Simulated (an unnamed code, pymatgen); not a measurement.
**GaCu2SnSe4: calculated diffraction lines**

Space group I-4 (no. 82), a = 5.7064 Å, c = 11.5684 Å.

```
site  atom       x       y       z
  2b    Sn     1/2     1/2       0
  8g    Se  0.7750  0.2187  0.1348
  2c    Ga       0     1/2     1/4
  2a    Cu       0       0       0
  2d    Cu     1/2       0     1/4
```

The structure is made up (other elements in a known structure type) and was relaxed with DFT (PBEsol) in that symmetry; it need not be stable.

Predict the lines for X-rays of λ = 0.4592 Å, 0° to 14° (lines of intensity 2 or more), with isotropic B of 0.79 Å² (Sn), 0.84 Å² (Se), 0.99 Å² (Ga) and 0.83 Å² (Cu).

```
2θ (°)   d (Å)      I  hkl
 7.957  3.3094  100.0  112
 8.242  3.1950    4.1  103
10.573  2.4921    6.5  211
12.981  2.0311   49.7  204
13.069  2.0175   23.6  220
```

The strongest lines are 112 at 7.96°, 204 at 12.98° and 220 at 13.07°. These are simulated lines (pymatgen; kinematic powder X-ray diffraction, neutral independent atoms without anomalous dispersion, Lorentz-polarisation factor of an unpolarised beam without monochromator). The library's third form-factor coefficient of Sn was corrected from 2.118 to 2.78. In this Laue class inequivalent planes fall at the same angle; a line is named by one strong member, which may differ between radiations.

Intensity goes as |F|² × multiplicity × Lorentz-polarisation factor, with F = Σ f exp(−B s²) × Σ exp 2πi(hx + ky + lz) over the elements, s = sin θ/λ (f in electrons):

| hkl | s (Å⁻¹) | Sn: f·T × phase sum | Se: f·T × phase sum | Ga: f·T × phase sum | Cu: f·T × phase sum | abs F | m | LP | I |
| --- | --- | --- | --- | --- | --- | --- | --- | --- | --- |
| 112 | 0.151 | 42.48 × (2.00) | 28.57 × (-0.03+7.69i) | 26.16 × (2.00) | 24.86 × (4.00) | 322.4 | 8 | 412.5 | 100.0 |
| 103 | 0.156 | 42.10 × (-2.00) | 28.29 × (-1.16-0.09i) | 25.92 × (0.00-2.00i) | 24.64 × (2.00+2.00i) | 67.9 | 8 | 384.3 | 4.1 |
| 220 | 0.248 | 35.78 × (2.00) | 23.83 × (7.03) | 21.85 × (2.00) | 20.67 × (4.00) | 365.5 | 4 | 151.5 | 23.6 |

For 112, |F| is 69 % of what all atoms in phase would give; for 103 it is 15 %.

Predict the lines for neutrons of λ = 1.622 Å, 10° to 50° (lines of intensity 1 or more), with isotropic B of 0.19 Å² (Sn), 0.32 Å² (Se), 0.28 Å² (Ga) and 0.25 Å² (Cu).

```
2θ (°)   d (Å)      I  hkl
16.120  5.7842    1.1  002
18.236  5.1177    3.7  101
28.371  3.3094  100.0  112
37.983  2.4921    4.6  211
40.365  2.3507    1.7  114
44.801  2.1282    3.5  213
47.067  2.0311   73.9  204
47.404  2.0175   35.3  220
```

The strongest lines are 112 at 28.37°, 204 at 47.07° and 220 at 47.40°. These are simulated lines (pymatgen; kinematic powder neutron diffraction, constant wavelength, bound coherent scattering lengths of natural elements, Lorentz factor 1/(sin² θ cos θ), nuclear scattering alone). In this Laue class inequivalent planes fall at the same angle; a line is named by one strong member, which may differ between radiations.

Intensity goes as |F|² × multiplicity × Lorentz factor, with F = Σ b exp(−B s²) × Σ exp 2πi(hx + ky + lz) over the elements, s = sin θ/λ (b in fm):

| hkl | s (Å⁻¹) | Sn: b·T × phase sum | Se: b·T × phase sum | Ga: b·T × phase sum | Cu: b·T × phase sum | abs F | m | L | I |
| --- | --- | --- | --- | --- | --- | --- | --- | --- | --- |
| 112 | 0.151 | 6.20 × (2.00) | 7.91 × (-0.03+7.69i) | 7.24 × (2.00) | 7.67 × (4.00) | 83.6 | 8 | 17.2 | 100.0 |
| 220 | 0.248 | 6.15 × (2.00) | 7.81 × (7.03) | 7.16 × (2.00) | 7.60 × (4.00) | 112.0 | 4 | 6.8 | 35.3 |
| 204 | 0.246 | 6.15 × (2.00) | 7.82 × (7.27+0.03i) | 7.17 × (2.00) | 7.60 × (4.00) | 113.9 | 8 | 6.8 | 73.9 |

For 112, |F| is 69 % of what all atoms in phase would give; for 112 it is 69 %.

Scattering powers: Sn Z = 50, b = 6.225 fm, Se Z = 34, b = 7.97 fm, Ga Z = 31, b = 7.288 fm and Cu Z = 29, b = 7.718 fm.

Run times and hardware (GaCu2SnSe4), all on 4 threads of Intel Xeon Platinum 8488C (Sapphire Rapids), shared host:

| program | run | level | atoms | k-mesh | cutoff | wall time |
| --- | --- | --- | --- | --- | --- | --- |
| pymatgen | X-ray powder pattern | – | – | – | – | 1.7 s |
| pymatgen | neutron powder pattern | – | – | – | – | 1.9 s |
| unnamed code | cell relaxation | PBEsol, spin-polarised | 8 | 7×7×7 | 420 eV | 3.3 min |

[Logs are printed without paths, hosts, clocks, repeated set-up lines and the standing remarks that a program may print on its own settings, such as how far it seeks lower states.]

[A formula made up here can match a known compound.]
